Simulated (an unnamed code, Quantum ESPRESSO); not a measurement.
# From contact to tunnelling: hexagonal BN layers between Cu(111) leads, part 2 of 5

Aim: how the conductance falls as the barrier grows, for hexagonal BN layers between Cu(111) leads.

Quantum ESPRESSO 7.5; plane-wave DFT, PBE, GBRV ultrasoft pseudopotentials; cross-check by the unnamed code with PAW datasets.

So far. Step 2 (SCF with pw.x, 1 layer): The run needed 26 iterations to bring the estimated error under 1e-07 Ry; the largest force on any atom, held or free, is 0.23 eV/Å.

### 3. The open system, 1 layer

Level of this step: transmission by pwcond, lead and junction from one cell; plane-wave DFT, PBE, GBRV ultrasoft pseudopotentials (Quantum ESPRESSO).

prefixt takes both regions from one run: the lead from 0 to bdl, the scattering region from bdl to bds (units of alat). ikind = 1 puts the same lead on both sides. The program's T_tot counts both spins in a run without spin; the tables below give T per spin.

File j0.cond.in:

```
&inputcond
  outdir = './out'
  prefixt = 'j0.scf'
  tran_file = 'j0.cond.dat'
  bdl = 2.4494897430
  bds = 12.2844883123
  ikind = 1
  ewind = 4.0
  epsproj = 1e-05
  nz1 = 7
  energy0 = 0.4
  denergy = -0.4
/
10
  0.00000000 0.00000000 0.01562500
  0.00000000 0.12500000 0.09375000
  0.00000000 0.25000000 0.09375000
  0.00000000 0.37500000 0.09375000
  0.00000000 0.50000000 0.04687500
  0.12500000 0.25000000 0.09375000
  0.12500000 0.37500000 0.18750000
  0.12500000 0.50000000 0.18750000
  0.25000000 0.50000000 0.09375000
  0.25000000 0.62500000 0.09375000
3
```

The run is started by

```
OMP_NUM_THREADS=1 mpirun -n 4 pwcond.x -in j0.cond.in > j0.cond.out
```

The program printed:

```text
[banner, memory and clock lines left out]
Program PWCOND v.7.5 starts

          URL

     ./out/j0.scf.save/

     IMPORTANT: XC functional enforced from input :
     Exchange-correlation= PBE
                           (   1   4   3   4   0   0   0)
     Any further DFT definition will be discarded
     Please, verify this is what you really want

     Check: negative core charge=   -0.000001
     Reading collected, re-writing distributed wavefunctions

===== INPUT FILE containing all the regions =====

     GEOMETRY:

     lattice parameter (alat)  =       4.8639  a.u.
     the volume                =    1224.1749 (a.u.)^3
     the cross section         =      20.4881 (a.u.)^2
     l of the unit cell        =      12.2845 (alat)
     number of atoms/cell      =           15
     number of atomic types    =            3

     crystal axes: (cart. coord. in units of alat)
               a(1) = (  1.0000  0.0000  0.0000 )
               a(2) = (  0.5000  0.8660  0.0000 )
               a(3) = (  0.0000  0.0000 12.2845 )

   Cartesian axes

     site n.     atom                  positions (alat units)
          1        Cu     tau(  1)=(  0.0000  0.0000 12.2845  )
          2        Cu     tau(  2)=(  0.5000  0.2887  0.8165  )
          3        Cu     tau(  3)=(  1.0000  0.5774  1.6330  )
          4        Cu     tau(  4)=(  0.0000  0.0000  2.4495  )
          5        Cu     tau(  5)=(  0.5000  0.2887  3.2660  )
          6        Cu     tau(  6)=(  1.0000  0.5774  4.0825  )
          7        B      tau(  7)=(  1.0000  0.5774  5.3257  )
          8        N      tau(  8)=(  0.0000  0.0000  5.3257  )
          9        Cu     tau(  9)=(  1.0000  0.5774  6.5690  )
         10        Cu     tau( 10)=(  0.0000  0.0000  7.3855  )
         11        Cu     tau( 11)=(  0.5000  0.2887  8.2020  )
         12        Cu     tau( 12)=(  1.0000  0.5774  9.0185  )
         13        Cu     tau( 13)=(  0.0000  0.0000  9.8350  )
         14        Cu     tau( 14)=(  0.5000  0.2887 10.6515  )
         15        Cu     tau( 15)=(  1.0000  0.5774 11.4680  )

     nr1s                      =           20
     nr2s                      =           20
     nr3s                      =          243
     nr1sx                     =           20
     nr2sx                     =           20
     nr3sx                     =          243
     nr1                       =           24
     nr2                       =           24
     nr3                       =          270
     nr1x                      =           24
     nr2x                      =           24
     nr3x                      =          270

 _______________________________
  Radii of nonlocal spheres:

     type       ibeta     ang. mom.          radius (alat units)
       Cu         1         0                    0.3212
       Cu         2         0                    0.3212
       Cu         3         1                    0.3212
       Cu         4         1                    0.3212
       Cu         5         2                    0.3212
       Cu         6         2                    0.3212
       B          1         0                    0.2572
       B          2         0                    0.2572
       B          3         1                    0.2572
       B          4         1                    0.2572
       N          1         0                    0.2485
       N          2         0                    0.2485
       N          3         1                    0.2485
       N          4         1                    0.2485
----- General information -----

--- T calc. with identical leads (ikind=1) ---

     nrx                       =           20
     nry                       =           20
     nz1                       =            7

     energy0               =         4.0E-01
     denergy               =        -4.0E-01
     nenergy               =          3
     ecut2d                =         4.0E+01
     ewind                 =         4.0E+00
     epsproj               =         1.0E-05

     number of k_|| points=   10
                       cryst. coord.
        k(    1) = (   0.0000000   0.0000000), wk =   0.0156250
        k(    2) = (   0.0000000   0.1250000), wk =   0.0937500
        k(    3) = (   0.0000000   0.2500000), wk =   0.0937500
        k(    4) = (   0.0000000   0.3750000), wk =   0.0937500
        k(    5) = (   0.0000000   0.5000000), wk =   0.0468750
        k(    6) = (   0.1250000   0.2500000), wk =   0.0937500
        k(    7) = (   0.1250000   0.3750000), wk =   0.1875000
        k(    8) = (   0.1250000   0.5000000), wk =   0.1875000
        k(    9) = (   0.2500000   0.5000000), wk =   0.0937500
        k(   10) = (   0.2500000   0.6250000), wk =   0.0937500
----- Information about left/right lead -----

     nocros                   =           18
     noins                    =           36
     norb                     =           72
     norbf                    =          214
     nrz                      =           48

      iorb      type   ibeta   ang. mom.   m       position (alat)
        1        1       1        0        1   taunew(   1)=(  0.0000  0.0000  0.0000)
        2        1       2        0        1   taunew(   2)=(  0.0000  0.0000  0.0000)
        3        1       3        1        1   taunew(   3)=(  0.0000  0.0000  0.0000)
        4        1       3        1        2   taunew(   4)=(  0.0000  0.0000  0.0000)
        5        1       3        1        3   taunew(   5)=(  0.0000  0.0000  0.0000)
        6        1       4        1        1   taunew(   6)=(  0.0000  0.0000  0.0000)
        7        1       4        1        2   taunew(   7)=(  0.0000  0.0000  0.0000)
        8        1       4        1        3   taunew(   8)=(  0.0000  0.0000  0.0000)
        9        1       5        2        1   taunew(   9)=(  0.0000  0.0000  0.0000)
       10        1       5        2        2   taunew(  10)=(  0.0000  0.0000  0.0000)
       11        1       5        2        3   taunew(  11)=(  0.0000  0.0000  0.0000)
       12        1       5        2        4   taunew(  12)=(  0.0000  0.0000  0.0000)
       13        1       5        2        5   taunew(  13)=(  0.0000  0.0000  0.0000)
       14        1       6        2        1   taunew(  14)=(  0.0000  0.0000  0.0000)
       15        1       6        2        2   taunew(  15)=(  0.0000  0.0000  0.0000)
       16        1       6        2        3   taunew(  16)=(  0.0000  0.0000  0.0000)
       17        1       6        2        4   taunew(  17)=(  0.0000  0.0000  0.0000)
       18        1       6        2        5   taunew(  18)=(  0.0000  0.0000  0.0000)
       19        1       1        0        1   taunew(  19)=(  0.5000  0.2887  0.8165)
[...]
150        1       4        1        3   taunew( 150)=(  0.0000  0.0000  7.3855)
      151        1       5        2        1   taunew( 151)=(  0.0000  0.0000  7.3855)
      152        1       5        2        2   taunew( 152)=(  0.0000  0.0000  7.3855)
      153        1       5        2        3   taunew( 153)=(  0.0000  0.0000  7.3855)
      154        1       5        2        4   taunew( 154)=(  0.0000  0.0000  7.3855)
      155        1       5        2        5   taunew( 155)=(  0.0000  0.0000  7.3855)
      156        1       6        2        1   taunew( 156)=(  0.0000  0.0000  7.3855)
      157        1       6        2        2   taunew( 157)=(  0.0000  0.0000  7.3855)
      158        1       6        2        3   taunew( 158)=(  0.0000  0.0000  7.3855)
      159        1       6        2        4   taunew( 159)=(  0.0000  0.0000  7.3855)
      160        1       6        2        5   taunew( 160)=(  0.0000  0.0000  7.3855)
      161        1       1        0        1   taunew( 161)=(  0.5000  0.2887  8.2020)
      162        1       2        0        1   taunew( 162)=(  0.5000  0.2887  8.2020)
      163        1       3        1        1   taunew( 163)=(  0.5000  0.2887  8.2020)
      164        1       3        1        2   taunew( 164)=(  0.5000  0.2887  8.2020)
      165        1       3        1        3   taunew( 165)=(  0.5000  0.2887  8.2020)
      166        1       4        1        1   taunew( 166)=(  0.5000  0.2887  8.2020)
      167        1       4        1        2   taunew( 167)=(  0.5000  0.2887  8.2020)
      168        1       4        1        3   taunew( 168)=(  0.5000  0.2887  8.2020)
      169        1       5        2        1   taunew( 169)=(  0.5000  0.2887  8.2020)
      170        1       5        2        2   taunew( 170)=(  0.5000  0.2887  8.2020)
      171        1       5        2        3   taunew( 171)=(  0.5000  0.2887  8.2020)
      172        1       5        2        4   taunew( 172)=(  0.5000  0.2887  8.2020)
      173        1       5        2        5   taunew( 173)=(  0.5000  0.2887  8.2020)
      174        1       6        2        1   taunew( 174)=(  0.5000  0.2887  8.2020)
      175        1       6        2        2   taunew( 175)=(  0.5000  0.2887  8.2020)
      176        1       6        2        3   taunew( 176)=(  0.5000  0.2887  8.2020)
      177        1       6        2        4   taunew( 177)=(  0.5000  0.2887  8.2020)
      178        1       6        2        5   taunew( 178)=(  0.5000  0.2887  8.2020)
      179        1       1        0        1   taunew( 179)=(  1.0000  0.5774  9.0185)
      180        1       2        0        1   taunew( 180)=(  1.0000  0.5774  9.0185)
      181        1       3        1        1   taunew( 181)=(  1.0000  0.5774  9.0185)
      182        1       3        1        2   taunew( 182)=(  1.0000  0.5774  9.0185)
      183        1       3        1        3   taunew( 183)=(  1.0000  0.5774  9.0185)
      184        1       4        1        1   taunew( 184)=(  1.0000  0.5774  9.0185)
      185        1       4        1        2   taunew( 185)=(  1.0000  0.5774  9.0185)
      186        1       4        1        3   taunew( 186)=(  1.0000  0.5774  9.0185)
      187        1       5        2        1   taunew( 187)=(  1.0000  0.5774  9.0185)
      188        1       5        2        2   taunew( 188)=(  1.0000  0.5774  9.0185)
      189        1       5        2        3   taunew( 189)=(  1.0000  0.5774  9.0185)
      190        1       5        2        4   taunew( 190)=(  1.0000  0.5774  9.0185)
      191        1       5        2        5   taunew( 191)=(  1.0000  0.5774  9.0185)
      192        1       6        2        1   taunew( 192)=(  1.0000  0.5774  9.0185)
      193        1       6        2        2   taunew( 193)=(  1.0000  0.5774  9.0185)
      194        1       6        2        3   taunew( 194)=(  1.0000  0.5774  9.0185)
      195        1       6        2        4   taunew( 195)=(  1.0000  0.5774  9.0185)
      196        1       6        2        5   taunew( 196)=(  1.0000  0.5774  9.0185)
      197        1       1        0        1   taunew( 197)=(  0.0000  0.0000  9.8350)
      198        1       2        0        1   taunew( 198)=(  0.0000  0.0000  9.8350)
      199        1       3        1        1   taunew( 199)=(  0.0000  0.0000  9.8350)
      200        1       3        1        2   taunew( 200)=(  0.0000  0.0000  9.8350)
      201        1       3        1        3   taunew( 201)=(  0.0000  0.0000  9.8350)
      202        1       4        1        1   taunew( 202)=(  0.0000  0.0000  9.8350)
      203        1       4        1        2   taunew( 203)=(  0.0000  0.0000  9.8350)
      204        1       4        1        3   taunew( 204)=(  0.0000  0.0000  9.8350)
      205        1       5        2        1   taunew( 205)=(  0.0000  0.0000  9.8350)
      206        1       5        2        2   taunew( 206)=(  0.0000  0.0000  9.8350)
      207        1       5        2        3   taunew( 207)=(  0.0000  0.0000  9.8350)
      208        1       5        2        4   taunew( 208)=(  0.0000  0.0000  9.8350)
      209        1       5        2        5   taunew( 209)=(  0.0000  0.0000  9.8350)
      210        1       6        2        1   taunew( 210)=(  0.0000  0.0000  9.8350)
      211        1       6        2        2   taunew( 211)=(  0.0000  0.0000  9.8350)
      212        1       6        2        3   taunew( 212)=(  0.0000  0.0000  9.8350)
      213        1       6        2        4   taunew( 213)=(  0.0000  0.0000  9.8350)
      214        1       6        2        5   taunew( 214)=(  0.0000  0.0000  9.8350)
 ngper, shell number =           61           9
 ngper, n2d =           61          55
---  E-Ef =    0.4000000  k =    0.0000000   0.0000000
---  ie =          1  ik =          1
 Nchannels of the left tip =            0
 Right moving states:
   k1(2pi/a)   k2(2pi/a)   E-Ef (eV)
 Left moving states:
   k1(2pi/a)   k2(2pi/a)   E-Ef (eV)

 to transmit
          E-Ef(ev), T =    0.4000000   0.0000000
---  E-Ef =    0.0000000  k =    0.0000000   0.0000000
---  ie =          2  ik =          1
 Nchannels of the left tip =            0
 Right moving states:
   k1(2pi/a)   k2(2pi/a)   E-Ef (eV)
 Left moving states:
   k1(2pi/a)   k2(2pi/a)   E-Ef (eV)

 to transmit
          E-Ef(ev), T =    0.0000000   0.0000000
---  E-Ef =   -0.4000000  k =    0.0000000   0.0000000
---  ie =          3  ik =          1
 Nchannels of the left tip =            0
 Right moving states:
   k1(2pi/a)   k2(2pi/a)   E-Ef (eV)
 Left moving states:
   k1(2pi/a)   k2(2pi/a)   E-Ef (eV)

 to transmit
          E-Ef(ev), T =   -0.4000000   0.0000000
 ngper, shell number =           61          34
 ngper, n2d =           61          60
[... further energies and points left out ...]
---  E-Ef =    0.4000000  k =    0.2500000   0.6250000
---  ie =          1  ik =         10
 Nchannels of the left tip =            0
 Right moving states:
   k1(2pi/a)   k2(2pi/a)   E-Ef (eV)
 Left moving states:
   k1(2pi/a)   k2(2pi/a)   E-Ef (eV)

 to transmit
          E-Ef(ev), T =    0.4000000   0.0000000
---  E-Ef =    0.0000000  k =    0.2500000   0.6250000
---  ie =          2  ik =         10
 Nchannels of the left tip =            0
 Right moving states:
   k1(2pi/a)   k2(2pi/a)   E-Ef (eV)
 Left moving states:
   k1(2pi/a)   k2(2pi/a)   E-Ef (eV)

 to transmit
          E-Ef(ev), T =    0.0000000   0.0000000
---  E-Ef =   -0.4000000  k =    0.2500000   0.6250000
---  ie =          3  ik =         10
 Nchannels of the left tip =            0
 Right moving states:
   k1(2pi/a)   k2(2pi/a)   E-Ef (eV)
 Left moving states:
   k1(2pi/a)   k2(2pi/a)   E-Ef (eV)

 to transmit
          E-Ef(ev), T =   -0.4000000   0.0000000
   T_tot     0.40000      0.77473E-01
   T_tot     0.00000      0.80529E-01
   T_tot    -0.40000      0.68978E-01

Note: The following floating-point exceptions are signalling: IEEE_UNDERFLOW_FLAG
Note: The following floating-point exceptions are signalling: IEEE_UNDERFLOW_FLAG
Note: The following floating-point exceptions are signalling: IEEE_UNDERFLOW_FLAG
Note: The following floating-point exceptions are signalling: IEEE_UNDERFLOW_FLAG
```

Read from the output:

* lead channels at the Fermi level, one spin: 0.7969
* transmission at the Fermi level, one spin: 0.04026
* conductance: 0.04026 G₀

Per spin; mean over the k mesh across the current. Open channels, zone mean against energy, zero at the Fermi level:

```
energy (eV)  open channels, zone mean
     -0.400                     0.797
      0.000                     0.797
      0.400                     0.891
```

Per spin; mean over the k mesh across the current. Table of transmission, zone mean by energy, zero at the Fermi level:

```
energy (eV)  transmission, zone mean
     -0.400                   0.0345
      0.000                   0.0403
      0.400                   0.0387
```

At 0.000 eV; k in fractions of b1, b2. Transmission by k point:

```
   k1     k2   weight         t  channels
    0      0  0.01562         0         0
    0  0.125  0.09375    0.2056         1
    0   0.25  0.09375   0.05903         1
    0  0.375  0.09375   0.02011         1
    0    0.5  0.04688   6.41e-4         1
0.125   0.25  0.09375   0.07764         1
0.125  0.375   0.1875   0.03118         1
0.125    0.5   0.1875  0.002195         1
 0.25    0.5  0.09375         0         0
 0.25  0.625  0.09375         0         0
```

[end of part 2 of 5]

[Logs are printed without paths, hosts, clocks, repeated set-up lines and the standing remarks that a program may print on its own settings, such as how far it seeks lower states.]

[Hosts, paths, dates, database ids (printed as entryN), source tags and the programs' standing remarks are cut or masked in the printed files.]

[Maps of the electrostatic potential energy from the unnamed code leave out the sawtooth potential of an applied field or a dipole correction, so their vacuum need not be flat; planar profiles and work functions include it.]
